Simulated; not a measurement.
Computed results, one entry a study.

```
! title: Cu(110) / 5.25 Å vacuum / Cu(110) under bias
! method: plane-wave DFT, PBE, PAW files; density and current solved under bias between two reservoirs (Landauer), atoms on ideal sites (and 1 further level or step)
! program: unnamed code
! settings of one run: cutoff 420 eV, 8×5×1 k-mesh, Fermi-Dirac occupations, smearing width 0.1 eV, left face Cu(110), right face Cu(110), gap 5.25 A, plane to plane
! cost: 2 runs, 79 min in all on 4 threads of Arm Neoverse V1, shared host (the runs of this entry)
! notes: The program’s warnings: xc potential rough in thin density. On every other k-point the current differs by up to 3.8 % (at 0.6 V), a sign, though no proof, that the mesh serves.
! conductance at 0 V: 2.4e13 S/m²
! current density at 0.3 V: 6.95e12 A/m²
! current density at 0.6 V: 1.44e13 A/m²
! current density at 1 V: 2.42e13 A/m²
! current density at 1.5 V: 3.68e13 A/m²
! current density at 2 V: 5.03e13 A/m²
! voltage drop at 2 V: 1.97 V
CELL_PARAMETERS angstrom
2.55616 0.00000 0.00000
0.00000 3.61496 0.00000
0.00000 0.00000 65.26093
ATOMIC_POSITIONS crystal
Cu 0.00000 0.00000 0.10726
Cu 0.50000 0.50000 0.12685
Cu 0.00000 0.00000 0.14643
Cu 0.50000 0.50000 0.16601
Cu 0.00000 0.00000 0.18560
Cu 0.50000 0.50000 0.20518
Cu 0.00000 0.00000 0.22477
Cu 0.50000 0.50000 0.24435
Cu 0.00000 0.00000 0.26394
Cu 0.50000 0.50000 0.28352
Cu 0.00000 0.00000 0.30310
Cu 0.50000 0.50000 0.32269
Cu 0.00000 0.00000 0.34227
Cu 0.50000 0.50000 0.36186
Cu 0.00000 0.00000 0.38144
Cu 0.50000 0.50000 0.40102
Cu 0.00000 0.00000 0.42061
Cu 0.50000 0.50000 0.44019
Cu 0.00000 0.00000 0.45978
Cu 0.00000 0.00000 0.54022
Cu 0.50000 0.50000 0.55981
Cu 0.00000 0.00000 0.57939
Cu 0.50000 0.50000 0.59898
Cu 0.00000 0.00000 0.61856
Cu 0.50000 0.50000 0.63814
Cu 0.00000 0.00000 0.65773
Cu 0.50000 0.50000 0.67731
Cu 0.00000 0.00000 0.69690
Cu 0.50000 0.50000 0.71648
Cu 0.00000 0.00000 0.73606
Cu 0.50000 0.50000 0.75565
Cu 0.00000 0.00000 0.77523
Cu 0.50000 0.50000 0.79482
Cu 0.00000 0.00000 0.81440
Cu 0.50000 0.50000 0.83399
Cu 0.00000 0.00000 0.85357
Cu 0.50000 0.50000 0.87315
Cu 0.00000 0.00000 0.89274
```

[Logs are printed without paths, hosts, clocks, repeated set-up lines and the standing remarks that a program may print on its own settings, such as how far it seeks lower states.]

[Hosts, paths, dates, database ids (printed as entryN), source tags and the programs' standing remarks are cut or masked in the printed files.]
